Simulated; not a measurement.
# F-CC-F chair bilayer (AA) in a perpendicular field, part 2 of 4

Wanted: the out-of-plane response of the F-CC-F chair bilayer (AA). A positive field points along +c.

Plane-wave DFT, PBE-D4, built-in PAW (the session's first sound run).

So far. Step 2 (Relaxation): The lattice constant a goes from 2.508 to 2.597 Å.

In doubt: Bader basins on short bonds can need a finer grid (steps 3, 8), which would bear on Bader charges.

## (3) Single point, field 0

A sawtooth potential applies the field, turning back in the middle of the vacuum. With the dipole correction the typed value is the field outside the slab. The induced dipole is small, so the SCF threshold is tight.

The cell differs from the one that the last finished run ended in (c 49.033 → 27.158 Å).

Contents of input.yaml:

```yaml
crystal:
  lattice:
    - [2.5968363437, 0.0, 0.0]
    - [-1.2984181718, 2.2489262431, 0.0]
    - [0.0, 0.0, 27.15775376]
  atoms:
    - { symbol: F, position: [0.6666666667, 0.3333333333, 0.3313970691] }
    - { symbol: C, position: [0.6666666667, 0.3333333333, 0.3818934505] }
    - { symbol: C, position: [0.3333333333, 0.6666666667, 0.400012697] }
    - { symbol: F, position: [0.3333333333, 0.6666666667, 0.4504995005] }
    - { symbol: F, position: [0.6666666667, 0.3333333333, 0.5495004995] }
    - { symbol: C, position: [0.6666666667, 0.3333333333, 0.599987303] }
    - { symbol: C, position: [0.3333333333, 0.6666666667, 0.6181065495] }
    - { symbol: F, position: [0.3333333333, 0.6666666667, 0.6686029309] }
kpoints:
  mp_grid: { grid: [24, 24, 1] }
  band_path:
    path: [[0, 0, 0], [0.5, 0, 0], [0.33333333, 0.33333333, 0], [0, 0, 0]]
    npoints: 16
hamiltonian:
  xc: pbe
  dispersion: d4
scf:
  occupations: { method: fermi_dirac, width: 0.02585 }
  convergence: { dr2_threshold: 1.0e-10 }
efield:
  axis: 3
  dipole_correction: true
  ramp_position: 0.97
  ramp_width: 0.06
  amplitude: 0
output:
  dos: { projected: true, e_range: [-6, 5] }
  bader: true
  write_potential: true
  write_density: true
  volumetric_format: npy
  elf: true
```

Launch:

```
$ dft run input.yaml --threads 4 --pin off --max-ram 6144MiB --backend cpu --events-out ev --progress --plain --runs-dir out
```

Numbers of over 12 decimals in the logs are rounded to 6 here.

Log:

```text
[...]
Crystal: 8 atoms, lattice volume = 158.604 Å³
Basis set: ecut = 420 eV, 3181 PW (Γ)
Bands: 30, of which v1, the nominal top of the filled ones, is band 22 counted from 1 (21 counted from 0)
Symmetry: 6 space group operations
k-points: 61 of 576 (time reversal used)
[...]
SCF iter   1: F=—  HF=-4233.388839 eV  |F-HF|=—  |Δ(HF+E_count)|=         —  Δρ=6.00e-3  dr2=2.33e-2  ethr=1.77e-3  p=0.000 e·Å  D=3.06e-13 V/Å  ΔV_dip=-0.00 eV  dr2_dipole=1.10e-9  V_vac-E_F(+/−)=5.97/5.97 eV  ⟨swp⟩=8.4  Hψ=9857  notcnv=0  defer=6
efield: sawtooth ramp at fractional position 0.9700 (set: `efield.ramp_position`, or a place that a band, a saddle search or an elastic batch's reference lends), width 0.0600; the density the first Hamiltonian is built on has a dipole p = 0.000 e·Å; the dipole correction subtracts the counter field D = 3.06e-13 V/Å, which shifts the + side's vacuum level by -0.00 eV against the − side's; the planar-averaged density in the ramp window peaks in size at 1.5e-5 e/Å³
[...]
SCF iter   2: F=—  HF=-4233.386018 eV  |F-HF|=—  |Δ(HF+E_count)|=   2.82e-3  Δρ=2.59e-3  dr2=5.29e-3  ethr=5.30e-5  p=-0.000 e·Å  D=-1.27e-5 V/Å  ΔV_dip=0.00 eV  dr2_dipole=1.11e-9  V_vac-E_F(+/−)=6.06/6.06 eV  ⟨swp⟩=3.0  Hψ=3932  notcnv=0  defer=192
[...]
SCF iter  10: F=-4233.386212 eV  HF=-4233.386212 eV  |F-HF|=7.00e-11  |Δ(HF+E_count)|=  1.68e-10  Δρ=1.39e-7  dr2=1.38e-11  ethr=1.00e-12  p=-0.000 e·Å  D=-1.11e-7 V/Å  ΔV_dip=0.00 eV  dr2_dipole=2.12e-13  V_vac-E_F(+/−)=6.13/6.13 eV  ⟨swp⟩=11.1  Hψ=7511  notcnv=0
SCF 1 converged in 10 iterations: F = -4233.386212 eV  dr2 = 1.38e-11
[...]
NSCF: frozen V_eff on 49 k-points
efield: sawtooth ramp at fractional position 0.9700 (kept from the solve that this one continues, or follows in the run), width 0.0600; the density the first Hamiltonian is built on has a dipole p = -0.000 e·Å; the dipole correction subtracts the counter field D = -1.11e-7 V/Å, which shifts the + side's vacuum level by +0.00 eV against the − side's; the planar-averaged density in the ramp window peaks in size at 1.8e-5 e/Å³
[...]
SCF converged after 10 iterations
Free energy (F): -4233.386212 eV
[...]
Internal energy: -4233.386212 eV  (E = F + TS)
E sigma→0 (E₀):  -4233.386212 eV
Fermi energy:    -0.765171 eV
Dipole field:    D = 0.000001 V/Å  (p = 0.000001 e·Å, saw-weighted, corrected)
Work function:   Φ+ = 6.1259 eV   Φ− = 6.1259 eV
Levels:          The Fermi level and band energies are counted from a zero that moves with the ramp; work functions are not
[...]
--- Band table (eV; the first three rows and the last of 61) ---
  k-point 0: bands = [... 18 lower, -2.3366, -2.3366, -2.3304, -2.3304, 0.7579, 1.0323, 5.0595, 5.0738, ... 4 higher]
  k-point 1: bands = [... 18 lower, -2.4639, -2.4571, -2.3813, -2.3745, 0.8616, 1.1373, 5.0709, 5.0857, ... 4 higher]
  k-point 2: bands = [... 18 lower, -2.7996, -2.7930, -2.5037, -2.4953, 1.1276, 1.4029, 5.1111, 5.1240, ... 4 higher]
  k-point 60: bands = [... 18 lower, -5.9672, -5.9672, -5.3754, -5.3036, 6.5918, 6.5918, 6.6497, 6.6497, ... 4 higher]
--- Bader charges: 8 sites ---
  site symbol  charge [e]  shift [e]
     0      F     -0.6022     0.0040
     1      C      0.6021     0.0040
     2      C      0.6023     0.0040
     3      F     -0.6022     0.0040
     4      F     -0.6022     0.0040
     5      C      0.6024     0.0040
     6      C      0.6021     0.0040
     7      F     -0.6022     0.0040
  estimated error of the sums over rays = 5.7e-4 e
```

Wall time 17 s (4 threads of AMD EPYC 9R45, shared host); peak memory 0.73 GiB; 68 s of CPU time.

The column dr2 measures how far the density is from self-consistency, as an energy; F and HF (Harris–Foulkes) agree once it is small.

This step gave:

- dipole along the normal: 5.13e-7 e·Å
- gap along the path: 3.088 eV
- smallest direct gap along the path: 3.088 eV
- ionisation energy, upper face: 7.691 eV
- electron affinity, upper face: 4.603 eV
- gap, the smaller of path and mesh: 3.088 eV

Running mean over a fixed 2.7 Å (it still follows the layers) of the planar mean; the ramp of the sawtooth is left out. The electron's electrostatic potential energy less the Fermi level by z:

z (Å), electron's electrostatic potential energy less the Fermi level (eV) and a bar from the least value:
```
        4        6.1 ##############################
        5        6.1 ##############################
        6        6.1 ##############################
        7        6.0 ##############################
        8        2.6 ########################
        9       -2.5 ##############
       10      -10.3 
       11      -10.3 
       12       -4.8 ##########
       13        1.5 ######################
       14        1.8 ######################
       15       -3.2 #############
       16      -10.4 
       17      -10.4 
       18       -4.0 ############
       19        2.0 ######################
       20        5.8 #############################
       21        6.1 ##############################
       22        6.1 ##############################
       23        6.1 ##############################
       24        6.1 ##############################
```

The density of states has structure finer than the step of the table below, so its rows give means over 0.25 eV, whole bins alone (the curve runs from -6 to 3.51 eV). Peaks (eV: height): -5.530: 14.1, -5.150: 11.8, -3.020: 4.51.

The density of states by energy, zero at the Fermi level of the run, which the smearing sets inside the gap; means over each step:

energy (eV), density of states (states/eV a cell) and a bar:
```
    -5.75        2.4 ########
    -5.50        9.5 ##############################
    -5.25        7.7 ########################
    -5.00        7.6 ########################
    -4.75        4.9 ################
    -4.50        1.8 ######
    -4.25        1.9 ######
    -4.00        1.9 ######
    -3.75        2.0 ######
    -3.50        2.2 #######
    -3.25        2.6 ########
    -3.00        3.4 ###########
    -2.75        2.1 #######
    -2.50        1.6 #####
    -2.25        1.2 ####
    -2.00        1.0 ###
    -1.75        0.9 ###
    -1.50        0.1 
    -1.25        0.0 
    -1.00        0.0 
    -0.75        0.0 
    -0.50        0.0 
    -0.25        0.0 
     0.00        0.0 
     0.25        0.0 
     0.50        0.0 
     0.75        0.0 
     1.00        0.0 
     1.25        0.0 
     1.50        0.0 
     1.75        0.2 #
     2.00        0.3 #
     2.25        0.4 #
     2.50        0.4 #
     2.75        0.5 ##
     3.00        0.7 ##
     3.25        0.8 ###
```

Projected DOS per atom over height of the atomic layer and energy from the Fermi level. Layers: F C C F F C C F from below.

Values in states/eV, 22 rows by 8 columns, each cell a mean:
```
0.07 0.15 0.15 0.07 0.07 0.15 0.15 0.07
0.05 0.10 0.10 0.05 0.05 0.10 0.10 0.05
0.04 0.07 0.07 0.04 0.04 0.07 0.07 0.04
0.03 0.05 0.05 0.03 0.03 0.05 0.05 0.03
0.01 0.01 0.01 0.01 0.01 0.01 0.01 0.01
0.00 0.00 0.00 0.00 0.00 0.00 0.00 0.00
0.00 0.00 0.00 0.00 0.00 0.00 0.00 0.00
0.00 0.00 0.00 0.00 0.00 0.00 0.00 0.00
0.00 0.00 0.00 0.00 0.00 0.00 0.00 0.00
0.00 0.00 0.00 0.00 0.00 0.00 0.00 0.00
0.00 0.00 0.00 0.00 0.00 0.00 0.00 0.00
0.02 0.02 0.02 0.02 0.02 0.02 0.02 0.02
0.11 0.12 0.12 0.11 0.11 0.12 0.12 0.11
0.18 0.15 0.15 0.18 0.18 0.15 0.15 0.18
0.36 0.21 0.21 0.35 0.35 0.21 0.21 0.36
0.50 0.22 0.23 0.50 0.50 0.23 0.22 0.50
0.39 0.13 0.13 0.38 0.38 0.13 0.13 0.39
0.37 0.10 0.10 0.37 0.37 0.10 0.10 0.37
0.45 0.08 0.08 0.45 0.45 0.08 0.08 0.45
1.58 0.13 0.13 1.58 1.58 0.13 0.13 1.58
1.99 0.18 0.18 1.98 1.98 0.18 0.18 1.99
0.74 0.11 0.11 0.75 0.75 0.11 0.11 0.74
```
Columns: height of the atomic layer (Å) from 9 to 18.2 (not evenly spaced); rows upwards: energy from the Fermi level (eV) from -5.96 to 3.49.

The electronic bands at the labelled points (eV, zero at the Fermi level of the run, which the smearing sets inside the gap):

```
  point  band 19  band 20  band 21  band 22  band 23  band 24  band 25  band 26
      Γ    -1.57    -1.57    -1.57    -1.57     1.52     1.80     5.82     5.84
halfway    -4.06    -4.02    -2.48    -2.46     3.20     3.35     6.20     6.36
      M    -5.16    -5.13    -3.01    -2.99     3.88     3.90     7.20     7.20
halfway    -5.31    -5.25    -3.78    -3.74     5.81     5.84     7.52     7.68
      K    -5.20    -5.20    -4.61    -4.54     7.36     7.36     7.41     7.41
halfway    -4.08    -4.06    -3.10    -3.07     4.03     4.19     7.24     7.31
      Γ    -1.57    -1.57    -1.57    -1.57     1.52     1.80     5.82     5.84
```

Electrostatic potential energy in the ca plane at fractional y = 0.333, with atoms of F and C within 0.2 Å of it. With pseudopotentials it is smooth inside the atoms' cores, unlike the true potential.

Ten even steps from '0' (-50 eV) to '9' (5 eV), each cell a mean:
```
99999999999999999997567546889999999855764578
99999999999999999983115102789999999511420158
99999999999999999982003000689999999400210048
99999999999999999995226203789999999622531168
99999999999999999998778656889999999977875678
99999999999999999999998877788899999999988778
99999999999999999999999877788899999999988778
99999999999999999999998877789999999999987778
```
Columns run along c (16.0 Å, from fractional 0.06 to 0.65 of the cell; values clipped at the 3rd and 97th percentile), rows up along a (2.6 Å). Atoms in or near the plane, at fractional coordinates: F at (0.33, 0.67), C at (0.38, 0.67), F at (0.55, 0.67), C at (0.60, 0.67).

ELF in the ca plane at fractional y = 0.333, with atoms of F and C within 0.2 Å of it. It is the smooth field of the valence electrons, not physical close to the nuclei.

Values, 5 rows by 16 columns, each cell a mean:
```
0.00 0.00 0.00 0.00 0.00 0.01 0.35 0.77 0.51 0.55 0.13 0.07 0.35 0.76 0.52 0.50
0.00 0.00 0.00 0.00 0.00 0.01 0.41 0.65 0.43 0.35 0.02 0.01 0.42 0.65 0.40 0.34
0.00 0.00 0.00 0.00 0.00 0.00 0.34 0.76 0.51 0.56 0.17 0.10 0.34 0.75 0.53 0.52
0.00 0.00 0.00 0.00 0.00 0.00 0.07 0.24 0.30 0.52 0.51 0.34 0.07 0.24 0.35 0.48
0.00 0.00 0.00 0.00 0.00 0.00 0.08 0.27 0.31 0.52 0.51 0.34 0.08 0.26 0.35 0.49
```
Columns run along c (16.0 Å, from fractional 0.06 to 0.65 of the cell), rows up along a (2.6 Å). Atoms in or near the plane, at fractional coordinates: F at (0.33, 0.67), C at (0.38, 0.67), F at (0.55, 0.67), C at (0.60, 0.67).

Valence density in the ca plane at fractional y = 0.333, with atoms of F and C within 0.2 Å of it. It is the smooth field of the valence electrons, not physical close to the nuclei.

Values in units of 1e0 e/Å³, 5 rows by 16 columns, each cell a mean:
```
0.0 0.0 0.0 0.0 0.0 0.0 0.2 3.0 1.1 0.8 0.1 0.1 0.3 3.0 1.1 0.7
0.0 0.0 0.0 0.0 0.0 0.0 0.4 7.9 1.8 0.9 0.1 0.0 0.6 7.9 1.7 0.8
0.0 0.0 0.0 0.0 0.0 0.0 0.2 2.7 1.0 0.8 0.2 0.1 0.3 2.7 1.1 0.7
0.0 0.0 0.0 0.0 0.0 0.0 0.0 0.2 0.3 0.6 0.6 0.2 0.0 0.2 0.4 0.6
0.0 0.0 0.0 0.0 0.0 0.0 0.0 0.2 0.4 0.6 0.5 0.2 0.0 0.2 0.4 0.6
```
Columns run along c (16.0 Å, from fractional 0.06 to 0.65 of the cell), rows up along a (2.6 Å). Atoms in or near the plane, at fractional coordinates: F at (0.33, 0.67), C at (0.38, 0.67), F at (0.55, 0.67), C at (0.60, 0.67).

The gap is 3.09 eV, with the valence edge 7.69 eV and the conduction edge 4.60 eV under the upper vacuum level.

## (4) Atoms held, field 0.05 V/Å

input.yaml, as its differences from that of step 3:

```diff
@@ -30,6 +30,4 @@
   ramp_width: 0.06
-  amplitude: 0
+  amplitude: 0.05
 output:
-  dos: { projected: true, e_range: [-6, 5] }
-  bader: true
   write_potential: true
@@ -37,2 +35 @@
   volumetric_format: npy
-  elf: true
```

Log:

```text
[...]
Crystal: 8 atoms, lattice volume = 158.604 Å³
Basis set: ecut = 420 eV, 3181 PW (Γ)
Bands: 30, of which v1, the nominal top of the filled ones, is band 22 counted from 1 (21 counted from 0)
Symmetry: 6 space group operations
k-points: 61 of 576 (time reversal used)
[...]
k-point 0: bands = [... 18 lower, -2.3957, -2.3957, -2.2713, -2.2713, 0.7442, 1.0460, 4.8762, 5.0138, ... 4 higher]
  k-point 1: bands = [... 18 lower, -2.5227, -2.4401, -2.3983, -2.3157, 0.8478, 1.1509, 4.9195, 5.0432, ... 4 higher]
  k-point 2: bands = [... 18 lower, -2.8585, -2.7340, -2.5618, -2.4372, 1.1138, 1.4165, 5.0112, 5.1556, ... 4 higher]
  k-point 60: bands = [... 18 lower, -5.9465, -5.9190, -5.4112, -5.2677, 6.5457, 6.5586, 6.6816, 6.6968, ... 4 higher]
[key lines of the parts left out:]
SCF converged after 12 iterations
Free energy (F): -4233.386490 eV
Fermi energy:    -0.749898 eV
Dipole field:    D = 0.012687 V/Å  (p = 0.011120 e·Å, saw-weighted, corrected)
```

Elapsed: 5 s, on 4 threads; peak memory 0.68 GiB.

The dipole is 0.0111 e·Å, and the gap 3.015 eV.

## (5) Single point, field -0.05 V/Å

input.yaml, as its differences from that of step 4:

```diff
@@ -30,3 +30,3 @@
   ramp_width: 0.06
-  amplitude: 0.05
+  amplitude: -0.05
 output:
```

Log:

```text
[...]
Crystal: 8 atoms, lattice volume = 158.604 Å³
Basis set: ecut = 420 eV, 3181 PW (Γ)
Bands: 30, of which v1, the nominal top of the filled ones, is band 22 counted from 1 (21 counted from 0)
Symmetry: 6 space group operations
k-points: 61 of 576 (time reversal used)
[...]
k-point 0: bands = [... 18 lower, -2.3957, -2.3957, -2.2713, -2.2713, 0.7442, 1.0460, 4.8762, 5.0138, ... 4 higher]
  k-point 1: bands = [... 18 lower, -2.5227, -2.4401, -2.3983, -2.3157, 0.8478, 1.1509, 4.9195, 5.0432, ... 4 higher]
  k-point 2: bands = [... 18 lower, -2.8585, -2.7340, -2.5618, -2.4372, 1.1138, 1.4165, 5.0112, 5.1556, ... 4 higher]
  k-point 60: bands = [... 18 lower, -5.9465, -5.9190, -5.4112, -5.2677, 6.5457, 6.5586, 6.6816, 6.6968, ... 4 higher]
[key lines of the parts left out:]
SCF converged after 12 iterations
Free energy (F): -4233.386490 eV
Fermi energy:    -0.749898 eV
Dipole field:    D = -0.012687 V/Å  (p = -0.011120 e·Å, saw-weighted, corrected)
```

Run time: 5 s. Hardware: 4 threads; peak memory 0.69 GiB.

The dipole is -0.0111 e·Å, and the gap 3.015 eV.

## (6) Single point, field 0.1 V/Å

input.yaml, as its differences from that of step 5:

```diff
@@ -30,3 +30,3 @@
   ramp_width: 0.06
-  amplitude: -0.05
+  amplitude: 0.1
 output:
```

Log:

```text
[...]
Crystal: 8 atoms, lattice volume = 158.604 Å³
Basis set: ecut = 420 eV, 3181 PW (Γ)
Bands: 30, of which v1, the nominal top of the filled ones, is band 22 counted from 1 (21 counted from 0)
Symmetry: 6 space group operations
k-points: 61 of 576 (time reversal used)
[...]
k-point 0: bands = [... 18 lower, -2.4578, -2.4578, -2.2092, -2.2092, 0.7088, 1.0810, 4.6441, 4.9516, ... 4 higher]
  k-point 1: bands = [... 18 lower, -2.5848, -2.5022, -2.3361, -2.2535, 0.8125, 1.1858, 4.6931, 4.9750, ... 4 higher]
  k-point 2: bands = [... 18 lower, -2.9205, -2.6719, -2.6238, -2.3751, 1.0784, 1.4515, 4.8270, 5.0468, ... 4 higher]
  k-point 60: bands = [... 18 lower, -5.9022, -5.8495, -5.4685, -5.2098, 6.4797, 6.5065, 6.7335, 6.7628, ... 4 higher]
[key lines of the parts left out:]
SCF converged after 12 iterations
Free energy (F): -4233.387324 eV
Fermi energy:    -0.736628 eV
Dipole field:    D = 0.025376 V/Å  (p = 0.022242 e·Å, saw-weighted, corrected)
```

Run time: 4.9 s. Hardware: 4 threads; peak memory 0.69 GiB.

The dipole is 0.0222 e·Å, and the gap 2.918 eV.

## (7) Atoms held, field 0.2 V/Å

input.yaml, as its differences from that of step 6:

```diff
@@ -30,3 +30,3 @@
   ramp_width: 0.06
-  amplitude: 0.1
+  amplitude: 0.2
 output:
```

Log:

```text
[...]
Crystal: 8 atoms, lattice volume = 158.604 Å³
Basis set: ecut = 420 eV, 3181 PW (Γ)
Bands: 30, of which v1, the nominal top of the filled ones, is band 22 counted from 1 (21 counted from 0)
Symmetry: 6 space group operations
k-points: 61 of 576 (time reversal used)
[...]
k-point 0: bands = [... 18 lower, -2.5819, -2.5819, -2.0848, -2.0848, 0.6076, 1.1806, 4.1238, 4.8272, ... 4 higher]
  k-point 1: bands = [... 18 lower, -2.7089, -2.6263, -2.2118, -2.1292, 0.7114, 1.2853, 4.1749, 4.8424, ... 4 higher]
  k-point 2: bands = [... 18 lower, -3.0445, -2.7479, -2.5474, -2.2507, 0.9771, 1.5511, 4.3256, 4.8874, ... 4 higher]
  k-point 60: bands = [... 18 lower, -5.8059, -5.7031, -5.5892, -5.0870, 6.3428, 6.3977, 6.8416, 6.8991, ... 4 higher]
[key lines of the parts left out:]
SCF converged after 12 iterations
Free energy (F): -4233.390660 eV
Fermi energy:    -0.725038 eV
Dipole field:    D = 0.050752 V/Å  (p = 0.044484 e·Å, saw-weighted, corrected)
```

Wall time 4.9 s (4 threads); peak memory 0.68 GiB.

The dipole is 0.0445 e·Å, and the gap 2.692 eV.

## (8) Single point, field 0.3 V/Å

input.yaml, as its differences from that of step 7:

```diff
@@ -30,4 +30,6 @@
   ramp_width: 0.06
-  amplitude: 0.2
+  amplitude: 0.3
 output:
+  dos: { projected: true, e_range: [-6, 5] }
+  bader: true
   write_potential: true
@@ -35 +37,2 @@
   volumetric_format: npy
+  elf: true
```

Log:

```text
[...]
Crystal: 8 atoms, lattice volume = 158.604 Å³
Basis set: ecut = 420 eV, 3181 PW (Γ)
Bands: 30, of which v1, the nominal top of the filled ones, is band 22 counted from 1 (21 counted from 0)
Symmetry: 6 space group operations
k-points: 61 of 576 (time reversal used)
[...]
--- Bader charges: 8 sites ---
  site symbol  charge [e]  shift [e]
     0      F     -0.6086     0.0040
     1      C      0.5979     0.0042
     2      C      0.6064     0.0038
     3      F     -0.5962     0.0040
     4      F     -0.6082     0.0041
     5      C      0.5982     0.0042
     6      C      0.6062     0.0038
     7      F     -0.5958     0.0040
  estimated error of the sums over rays = 5.8e-4 e
[key lines of the parts left out:]
SCF converged after 12 iterations
Free energy (F): -4233.396220 eV
Fermi energy:    -0.720983 eV
Dipole field:    D = 0.076132 V/Å  (p = 0.066730 e·Å, saw-weighted, corrected)
```

The job ended after 18 s (4 threads; peak memory 0.69 GiB).

The dipole is 0.0667 e·Å, and the gap 2.452 eV.

(Continued in part 3 of 4.)

[Logs are printed without paths, hosts, clocks, repeated set-up lines and the standing remarks that a program may print on its own settings, such as how far it seeks lower states.]

[Hosts, paths, dates, database ids (printed as entryN), source tags and the programs' standing remarks are cut or masked in the printed files.]

[Maps of the electrostatic potential energy from the program leave out the sawtooth potential of an applied field or a dipole correction, so their vacuum need not be flat; planar profiles and work functions include it.]
